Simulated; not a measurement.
# HgH2 (model cell, started as CdI2 type): phonon inputs changed

Which inputs matter for the phonons of HgH2 (model cell, started as CdI2 type), and which break the run?

Calculated with an electronic-structure code; DFT PBE, scalar-relativistic, plane waves, PAW.

The structure was built from a prototype and need not be the compound's stable phase.

## 1. Set-up

It takes space group P-3m1 (No. 164, trigonal). The conventional cell has a = 3.268 Å, b = 3.268 Å, c = 5.406 Å, α = 90.00°, β = 90.00°, γ = 120.00°. Nearest to Hg lie 6 H at 2.11 Å. Nearest to H lie 3 Hg at 2.11 Å. Farther neighbours are not listed.

Coordinates:

```cif
data_structure
_symmetry_space_group_name_H-M 'P-3m1'
_symmetry_Int_Tables_number 164
_cell_length_a 3.2683
_cell_length_b 3.2683
_cell_length_c 5.4058
_cell_angle_alpha 90.000
_cell_angle_beta 90.000
_cell_angle_gamma 120.000
_cell_volume 50.01
loop_
_atom_site_label
_atom_site_type_symbol
_atom_site_symmetry_multiplicity
_atom_site_Wyckoff_symbol
_atom_site_fract_x
_atom_site_fract_y
_atom_site_fract_z
_atom_site_occupancy
Hg1 Hg 1 a 0.00000 0.00000 0.00000 1
H1 H 2 d 0.33333 0.66667 0.17360 1
```

## 2. Modes at Γ

The cell comes from relaxations at this level that are not shown. The zone centre comes first: it holds the modes that light can see, as far as symmetry allows. No field response is asked, since the mesh shows no gap.

input.yaml

```yaml
crystal:
  lattice:
    - [3.2683265306, 0.0, 0.0]
    - [-1.6341632653, 2.8304538034, 0.0]
    - [0.0, 0.0, 5.405765406]
  atoms:
    - { symbol: Hg, position: [0.0, 0.0, 0.0] }
    - { symbol: H, position: [0.3333333333, 0.6666666667, 0.1736023146] }
    - { symbol: H, position: [0.6666666667, 0.3333333333, 0.8263976854] }
kpoints:
  mp_grid: { grid: [12, 12, 8] }
hamiltonian:
  xc: pbe
scf:
  occupations: { method: methfessel_paxton, width: 0.15 }
output:
  eigenvalues: true
phonons:
  method: dfpt
```

Started as:

```console
$ dft run input.yaml --threads 4 --pin off --max-ram 7168MiB --backend cpu --events-out ev --progress --plain --runs-dir out
```

Numbers of over 12 decimals in the logs are rounded to 6 here.

Log:

```text
Engine: dft, x86_64-unknown-linux-gnu
Pseudopotentials: kind: paw
Pseudopotential: Hg, paw, valence charge 20, recommended cutoff 420 eV (normal), Hg.paw
Pseudopotential: H, paw, valence charge 1, recommended cutoff 420 eV (normal), H.paw
Functional definition: PBE
  parameter kappa = 0.804
  parameter beta = 0.066725
  exchange = pbe_x(kappa = kappa, mu = beta*pi^2/3)
  correlation = pbe_c(beta = beta)
Crystal: 3 atoms, lattice volume = 50.008 Å³
Basis set: ecut = 420 eV, 991 PW (Γ), exchange–correlation on 48×48×80 points (8 copies of the dense FFT grid, shifted against one another)
Bands: 15, of which v1, the nominal top of the filled ones, is band 11 counted from 1 (10 counted from 0)
Symmetry: 12 space group operations
k-points: 320 of 1152 (irreducible under 2 space group operations, time reversal used)
Non-local potential: Hg, projectors of the file, l = 0: 3, l = 1: 2, l = 2: 2, l = 3: 1
Non-local potential: H, projectors of the file, l = 0: 2, l = 1: 1
PAW form: soft (Blöchl's): semilocal exchange-correlation on the pseudo side does not see the compensation charge
PAW one-centre angular grid: Hg, 590 points (default); XC on 64 Gauss nodes
PAW one-centre angular grid: H, 110 points (default); XC on 64 Gauss nodes
Initial density: superposition of atomic densities (neutral atoms: chi_scale 0, normalization atom), corrected by the library's trained network
Initial wavefunctions: pseudopotential atomic-orbital guess
Functional: x = pbe(κ = 0.804, μ = 0.219515), c = pbe(β = 0.066725)
SCF iter   1: F=—  HF=-13843.138116 eV  |F-HF|=—  |Δ(HF+E_count)|=         —  Δρ=4.02e-3  dr2=5.81e-3  ethr=1.77e-3  ⟨swp⟩=5.3  Hψ=23290  notcnv=0
preconditioner: auto → none  [metal: Δε(μ)=0.046 eV  Ē_g=11.820 eV  σ=0.150 eV  W_gap=0.25  n_scr=10 (ndim 8)  ℏωp=19.6 eV  f_vac=0.304  D(μ)=0.37/eV (n_scr^D=0)  sad-step TF]
SCF iter   2: F=—  HF=-13843.137570 eV  |F-HF|=—  |Δ(HF+E_count)|=   5.46e-4  S|Δr|=    0.00e0  Δρ=2.02e-3  dr2=1.71e-3  ethr=2.64e-5  ⟨swp⟩=2.4  Hψ=9313  notcnv=0
SCF iter   3: F=—  HF=-13843.137289 eV  |F-HF|=—  |Δ(HF+E_count)|=   2.82e-4  S|Δr|=    0.00e0  Δρ=4.68e-4  dr2=1.08e-4  ethr=7.78e-6  ⟨swp⟩=2.3  Hψ=5906  notcnv=0
SCF iter   4: F=—  HF=-13843.137257 eV  |F-HF|=—  |Δ(HF+E_count)|=   3.21e-5  S|Δr|=    0.00e0  Δρ=9.82e-5  dr2=3.70e-6  ethr=4.92e-7  ⟨swp⟩=2.1  Hψ=7163  notcnv=0
SCF iter   5: F=—  HF=-13843.137262 eV  |F-HF|=—  |Δ(HF+E_count)|=   5.03e-6  S|Δr|=    0.00e0  Δρ=2.22e-5  dr2=1.24e-7  ethr=1.68e-8  ⟨swp⟩=2.0  Hψ=7862  notcnv=0
SCF iter   6: F=—  HF=-13843.137265 eV  |F-HF|=—  |Δ(HF+E_count)|=   2.90e-6  S|Δr|=    0.00e0  Δρ=3.32e-6  dr2=3.89e-9  ethr=5.66e-10  ⟨swp⟩=2.5  Hψ=7850  notcnv=0
SCF iter   7: F=—  HF=-13843.137265 eV  |F-HF|=—  |Δ(HF+E_count)|=   1.21e-9  S|Δr|=    0.00e0  Δρ=3.56e-7  dr2=5.63e-11  ethr=1.77e-11  ⟨swp⟩=2.0  Hψ=7377  notcnv=0
SCF iter   8: F=-13843.137265 eV  HF=-13843.137265 eV  |F-HF|=5.46e-12  |Δ(HF+E_count)|=  9.09e-12  S|Δr|=    0.00e0  Δρ=5.79e-8  dr2=1.71e-12  ethr=1.00e-12  ⟨swp⟩=5.9  Hψ=20143  notcnv=0
SCF 1 converged in 8 iterations: F = -13843.137265 eV  dr2 = 1.71e-12
  greatest PAW one-centre occupation: 1.000 electrons in one spin orbital (limit 2), on the Hg atom at site 0 (counted from 0), in its partial waves of l = 0
DFPT response loops at Γ: preconditioner auto → none (partly filled bands, converged f_vac=0.305); β = 0.50; Broyden in place of MSR1
SCF converged after 8 iterations
Stability not checked: this state was not tested for a lower state beside it, because cold or Methfessel-Paxton smearing, or corrected tetrahedra, fill the levels in a way that the test cannot read (fill_not_monotonic; see scf.lower_state_search)
Free energy (F): -13843.137265 eV
Harris-Foulkes:  -13843.137265 eV  (|F-HF|=5.46e-12)
Internal energy: -13843.136807 eV  (E = F + TS)
E sigma→0 (E₀):  -13843.137150 eV
Entropy (-TS):   -0.000457 eV (-0.152 meV/atom)
Fermi energy:    4.971415 eV
--- Per-component energies (eV) ---
  E_band       = -578.261342
  E_kinetic    = 627.256960
  E_local      = -4234.445776  (includes V_loc(G=0)·N_el)
  E_nonlocal   = 74.991304
  E_hartree    = 1839.405463
  E_xc         = -236.919786
  E_vxc        = -283.628137  (∫ρ·V_xc dr)
  E_paw        = -9944.725741  (= ΣΔE_a)
  E_vpaw       = -441.245813  (= ΣTr[D̂ρ^β])
  E_aug_tail   = -0.000908  (compensation charges beyond the density's cutoff)
  E_ewald      = -1968.698323
  E_smearing   = -0.000457  (= −TS)
  E_closure    = 0.000000  (closes the sum)
  Σ components = -13843.137265   (vs F -13843.137265, Δ=0.00e0)
--- Band table (eV; the first three rows and the last of 320) ---
  k-point 0: bands = [... 7 lower, -1.3246, -1.1053, -1.1053, 1.9928, 9.3076, 12.9025, 13.8901, 18.1076]
  k-point 1: bands = [... 7 lower, -1.3103, -1.1055, -1.1055, 1.9168, 9.4662, 12.8700, 13.9875, 18.1321]
  k-point 2: bands = [... 7 lower, -1.2737, -1.1059, -1.1059, 1.7376, 9.8589, 12.7790, 14.3043, 18.1926]
  k-point 319: bands = [... 7 lower, -1.4228, -1.0617, 1.0609, 4.8747, 5.8515, 9.0381, 11.6986, 12.7425]
--- Phonons (Γ-DFPT): 4 representative perturbations + reference, on 320 of 1152 k-points (Σ response iterations 14) ---
  k mesh reduced under 2 symmetry operations, with k and −k counted as one. Each operation leaves every solved perturbation unchanged. A smaller set is not used because it would not reduce the number of displacements times k-points to solve
  ASR residual: 3.514e-5 → 0.000e0 eV/Å²; symmetrization residual: 9.145e-7 eV/Å²
  ASR residual per site (eV/Å²): 3.51e-5 1.51e-6 1.51e-6
  Γ frequencies (cm⁻¹): -634.26 -634.26 -329.01 -329.01 0.00 0.00 0.00 683.88 898.81
  non-analytic LO–TO correction: not included (Born effective charges unavailable; polar crystals: no LO–TO splitting at Γ)
```

The job ended after 15 s (4 threads of Intel Xeon Platinum 8488C (Sapphire Rapids), shared host; peak memory 0.87 GiB; 56 s of CPU time).

Numbers from this step:

- volume per atom: 16.67 Å³
- gap on the k-mesh: 0 eV
- sum-rule residual before enforcement: 3.51e-5 eV/Å²
- point group: -3m
- highest optical mode at the zone centre (no LO-TO term): 898.8 cm⁻¹
- lowest optical zone-centre mode: -634.3 cm⁻¹

Patterns of degenerate modes are one choice out of their space. The modes at Γ (shares of kinetic energy by element, %) (negative means imaginary):

```tsv
mode	frequency (cm⁻¹)	symmetry	Hg %	H %
1	-634.3	Eg	0	100
2	-634.3	Eg	0	100
3	-329.0	Eu	1	99
4	-329.0	Eu	1	99
5	0.0	acoustic	99	1
6	0.0	acoustic	99	1
7	0.0	acoustic	99	1
8	683.9	A2u	1	99
9	898.8	A1g	0	100
```

Displacements in mode 2 (-634.3 cm⁻¹), the largest set to 1:
```
Hg1  0.00  0.00  0.00
H2  -0.01  1.00  0.00
H3   0.01 -1.00  0.00
```

Displacements in mode 8 (683.9 cm⁻¹), the largest set to 1:
```
Hg1  0.00  0.00 -0.01
H2   0.00  0.00  1.00
H3   0.00  0.00  1.00
```

Before it was imposed, the acoustic sum rule was missed by 3.5e-5 eV/Å². Small misses are needed for a sound result but don't prove that mesh and cutoff are converged. The lowest optical mode is imaginary, 634.3i cm⁻¹, so the energy falls along it.

## 3. The dispersion

Stability and thermal properties need the whole zone. Linear response on a 3×3×2 q mesh gives force constants as far as a supercell of that size would.

input.yaml: that of step 2 with these lines changed.

```diff
@@ -19 +19,9 @@
   method: dfpt
+  qmesh: [3, 3, 2]
+  temperatures: { t_max: 1000, t_step: 50 }
+  qpath:
+    path:
+      - [[0.0, 0.0, 0.0], [0.5, 0.0, 0.0], [0.33333333, 0.33333333, 0.0], [0.0, 0.0, 0.0], [0.0, 0.0, 0.5], [0.5, 0.0, 0.5], [0.33333333, 0.33333333, 0.5], [0.0, 0.0, 0.5]]
+      - [[0.5, 0.0, 0.5], [0.5, 0.0, 0.0]]
+      - [[0.33333333, 0.33333333, 0.5], [0.33333333, 0.33333333, 0.0]]
+    npoints: 10
```

Log:

```text
Warning: phonons: the dynamical matrix that this run interpolates holds no multipole term above the dipole-dipole one, and a site of this crystal is no centre of inversion, so its interpolated transverse optical and acoustic branches and sound speeds can stay off near Gamma, and the density of states and the thermodynamics with them. What a run solves at a wave vector of phonons.qpoints, Gamma apart, where the deck admits one, is free of this, and under fd what a larger phonons.supercell samples
[...]
Crystal: 3 atoms, lattice volume = 50.008 Å³
Basis set: ecut = 420 eV, 991 PW (Γ), exchange–correlation on 48×48×80 points (8 copies of the dense FFT grid, shifted against one another)
Bands: 15, of which v1, the nominal top of the filled ones, is band 11 counted from 1 (10 counted from 0)
Symmetry: 12 space group operations
k-points: 131 of 1152
[...]
SCF iter   1: F=—  HF=-13843.138120 eV  |F-HF|=—  |Δ(HF+E_count)|=         —  Δρ=4.02e-3  dr2=5.81e-3  ethr=1.77e-3  ⟨swp⟩=5.3  Hψ=9560  notcnv=0
[...]
SCF iter   8: F=-13843.137265 eV  HF=-13843.137265 eV  |F-HF|=1.09e-11  |Δ(HF+E_count)|=  9.09e-12  S|Δr|=    0.00e0  Δρ=5.57e-8  dr2=1.57e-12  ethr=1.00e-12  ⟨swp⟩=5.8  Hψ=8235  notcnv=0
SCF 1 converged in 8 iterations: F = -13843.137265 eV  dr2 = 1.57e-12
[...]
iter 1 solved again at ethr=3.50e-8 eV; its pass at ethr=3.10e-3 eV (dr2=7.70e-6 eV) is discarded
SCF iter   1: F=—  HF=-13843.137262 eV  |F-HF|=—  |Δ(HF+E_count)|=         —  Δρ=3.14e-7  dr2=8.89e-11  ethr=3.50e-8  ⟨swp⟩=3.9  Hψ=15085  notcnv=0
eigensolver tolerance schedule: the retry pair's looser diagonalisation over-reported the residual by 86591.57 of it (diagonalisation noise at 43.71 of the residual, at the tolerance the schedule requests for it); recorded, not acted on — ethr = c·dr2/N_el stays at c = 1.0e-1
[...]
SCF iter   2: F=—  HF=-13843.137265 eV  |F-HF|=—  |Δ(HF+E_count)|=   2.05e-6  S|Δr|=    0.00e0  Δρ=3.82e-7  dr2=1.16e-10  ethr=1.00e-12  ⟨swp⟩=3.6  Hψ=4993  notcnv=0
[...]
SCF iter   4: F=-13843.137265 eV  HF=-13843.137265 eV  |F-HF|=1.82e-12  |Δ(HF+E_count)|=  7.28e-12  S|Δr|=    0.00e0  Δρ=1.11e-7  dr2=9.76e-12  ethr=1.00e-12  ⟨swp⟩=1.2  Hψ=4763  notcnv=0
SCF 2 converged in 4 iterations: F = -13843.137265 eV  dr2 = 9.76e-12
phonons: the bands overlap, so this run is a metal and interpolates without the dipole-dipole term. If the crystal is really an insulator or semiconductor, its LO-TO splitting is missing
NSCF: frozen V_eff on 131 k-points
WARN: eigensolver did not converge (k=5): 1 band(s) unlocked after 20 sweeps at ethr=1.41e-12 eV (storage-precision floor; scheduled 1.00e-12 eV) (lowest unlocked band 14, counted from 0; max residual 3.54e-6 eV among the unlocked bands, 3.54e-6 eV over every band; other slots of this pass that fall short are told together in one closing line; warning suppressed until the next SCF loop or pass starts)
WARN: eigensolver did not converge in 4 slots of this pass, the one above among them; of largest residual over every band (k=12): 1 band(s) unlocked (lowest unlocked band 14, counted from 0; max residual 1.16e-5 eV among the unlocked bands, 1.16e-5 eV over every band); of lowest unlocked band (k=5): band 14
[...]
DFPT response loops at q = (0, 0, 0) (fractional): preconditioner auto → none (partly filled bands, converged f_vac=0.305); β = 0.50; Broyden in place of MSR1
[...]
WARN: phonons: 18 modes above zero would be rigid motions if what is in doubt were free, and are counted in the zero-point energy, free energy, entropy and heat capacity. With what each adds to F at 1000 K, by the weight of its row in the mesh: 0.37 cm⁻¹ (-0.000 eV; rigid weight 1.000, of which rotation 0.000), 0.37 cm⁻¹ (-0.000 eV; rigid weight 1.000, of which rotation 0.000), 0.65 cm⁻¹ (-0.000 eV; rigid weight 1.000, of which rotation 0.000), 0.65 cm⁻¹ (-0.000 eV; rigid weight 1.000, of which rotation 0.000), 0.76 cm⁻¹ (-0.000 eV; rigid weight 1.000, of which rotation 0.000), 0.76 cm⁻¹ (-0.000 eV; [rest of the remark cut]
SCF converged after 8 iterations
[...]
Free energy (F): -13843.137265 eV
[...]
Internal energy: -13843.136807 eV  (E = F + TS)
E sigma→0 (E₀):  -13843.137150 eV
Entropy (-TS):   -0.000457 eV (-0.152 meV/atom)
Fermi energy:    4.971414 eV
[...]
--- Band table (eV; the first three rows and the last of 131) ---
  k-point 0: bands = [... 7 lower, -1.3246, -1.1053, -1.1053, 1.9928, 9.3076, 12.9025, 13.8901, 18.1076]
  k-point 1: bands = [... 7 lower, -1.3103, -1.1055, -1.1055, 1.9168, 9.4662, 12.8700, 13.9875, 18.1321]
  k-point 2: bands = [... 7 lower, -1.2737, -1.1059, -1.1059, 1.7376, 9.8589, 12.7790, 14.3043, 18.1926]
  k-point 130: bands = [... 7 lower, -1.5604, -1.1350, 3.7531, 3.7531, 4.1485, 10.1537, 10.8004, 10.8004]
--- Phonons (Γ-DFPT): 4 representative perturbations + reference (Σ response iterations 14) ---
  ASR residual: 3.384e-5 → 0.000e0 eV/Å²; symmetrization residual: 4.401e-7 eV/Å²
  ASR residual per site (eV/Å²): 3.38e-5 2.33e-6 2.33e-6
  Γ frequencies (cm⁻¹): -634.26 -634.26 -329.01 -329.01 0.00 0.00 0.00 683.88 898.81
--- Phonons (arbitrary-q DFPT): 6 irreducible q on the 3×3×2 mesh ---
  q = [0.0000, 0.0000, 0.0000] (star 1, of the zone-centre solve; hermiticity 2.56e-7, symmetrization 2.67e-13): -634.26 -634.26 -329.01 -329.01 -0.00 0.00 0.00 683.88 898.81
  q = [0.0000, 0.0000, -0.5000] (star 1, 4 solved perturbations in 902 linear systems a pass and spin channel, the states on 320 of 1152 k-point pairs; hermiticity 1.07e-7, symmetrization 2.79e-12): -646.45 -646.45 -330.05 -330.05 0.72 0.72 7.45 709.39 885.74
  q = [0.0000, 0.3333, 0.0000] (star 6, 6 solved perturbations on 624 of 1152 k-point pairs; hermiticity 1.89e-7, symmetrization 7.18e-13): -841.47 -40.49 35.95 87.40 302.30 401.32 684.49 753.34 859.19
[...]
sum rule: each row above includes the acoustic sum rule's correction from the zone centre's row sums; it moved no ω² by more than (0.79 cm⁻¹)²
  mesh force constants: q→R imaginary residual 1.52e-16; ASR residual 3.384e-5 → 0.000e0 eV/Å²; symmetrization residual 8.882e-16 eV/Å²
  interpolated dispersion: 93 rows × 9 modes
  density of states and harmonic sums: on the 24×24×12 q-mesh, interpolated from the force constants of a 3×3×2 supercell (no non-analytic term)
  largest difference from the sums on the solved wave vectors: F 7.88e-2 eV, S 9.44e-5 and C_V 3.49e-5 eV/K
  zero-point energy: 0.178587 eV/cell   skipped modes (ω ≤ 0): 1648, of them read as no rigid motion or as one in doubt: 1645 (2.429e0 modes/cell left out, lowest -906.94 cm⁻¹)   rigid motions above zero, counted: 18   left out of the sums: 2.70e-1 of the cell's modes: C_V's classical limit lies that fraction below 3 k_B per atom; for a crystal, a wire or a layer, F and S can be off by more, and a phonons.interpolated_qmesh denser along its periods is the remedy for the sampling
```

Wall time 2.3 min (4 threads); peak memory 1.3 GiB.

This step gave:

* sum-rule residual before enforcement: 3.38e-5 eV/Å²
* lowest frequency on the path: -906.9 cm⁻¹
* highest frequency on the path or at a solved wavevector: 903.5 cm⁻¹
* lowest mode on the q mesh (acoustic modes at Γ apart): -841.5 cm⁻¹

Frequencies (cm⁻¹) solved at each irreducible wavevector; negative means imaginary. Frequencies by wavevector, by row:

```tsv
q in reciprocal lattice units	star	mode 1	mode 2	mode 3	mode 4	mode 5	mode 6	mode 7	mode 8	mode 9
0 0 0	1	-634.3	-634.3	-329	-329	0	0	0	683.9	898.8
0 0 -0.5	1	-646.5	-646.5	-330.1	-330.1	0.7	0.7	7.5	709.4	885.7
0 0.3333 0	6	-841.5	-40.5	36	87.4	302.3	401.3	684.5	753.3	859.2
0 0.3333 -0.5	6	-839.4	-38.8	36	87	301.8	400.2	685.4	757.1	857
0.3333 0.3333 0	2	-390.6	-390.6	-55.5	103.7	103.7	548.6	627.7	844	844
0.3333 0.3333 -0.5	2	-403.1	-403.1	-55.7	102.2	102.2	546.9	627.4	844.4	844.4
```

Symmetry leaves 6 wavevectors to solve. The lowest mode among them, the acoustic zeros apart, lies at q = (0, 0.333, 0) and is imaginary, 841.5i cm⁻¹, so the energy falls along it. Between them the interpolated path dips to 907i cm⁻¹.

## 4. Test: finite displacements in the unit cell alone

The change under test: finite displacements in the unit cell alone. Against the base run the input also has a cap on SCF iterations.

input.yaml, the sections that differ from step 3:

```yaml
scf:
  occupations: { method: methfessel_paxton, width: 0.15 }
  max_iter: 60
phonons:
  method: fd
# crystal, kpoints, hamiltonian, output: as in step 3
```

Log:

```text
Error: invalid value for `phonons.supercell`: required by the finite-displacement method on a deck with neither qmesh nor qpoints — the diagonal repeat sets the real-space truncation of the force constants; set supercell: [n1, n2, n3], or qmesh: [n1, n2, n3] to solve the wavevectors of that mesh each in its own smallest supercell, or method: dfpt for the supercell-free response
```

It took 0.02 s on 4 threads; peak memory 0.044 GiB.

The input was rejected at the start.

The program's message: “Error: invalid value for `phonons.supercell`: required by the finite-displacement method on a deck with neither qmesh nor qpoints — the diagonal repeat sets the real-space truncation of the force cons …”

The fault put into the input: finite displacements without a supercell.

(Part 1 of 2 ends here.)

[Logs are printed without paths, hosts, clocks, repeated set-up lines and the standing remarks that a program may print on its own settings, such as how far it seeks lower states.]

[Hosts, paths, dates, database ids (printed as entryN), source tags and the programs' standing remarks are cut or masked in the printed files.]
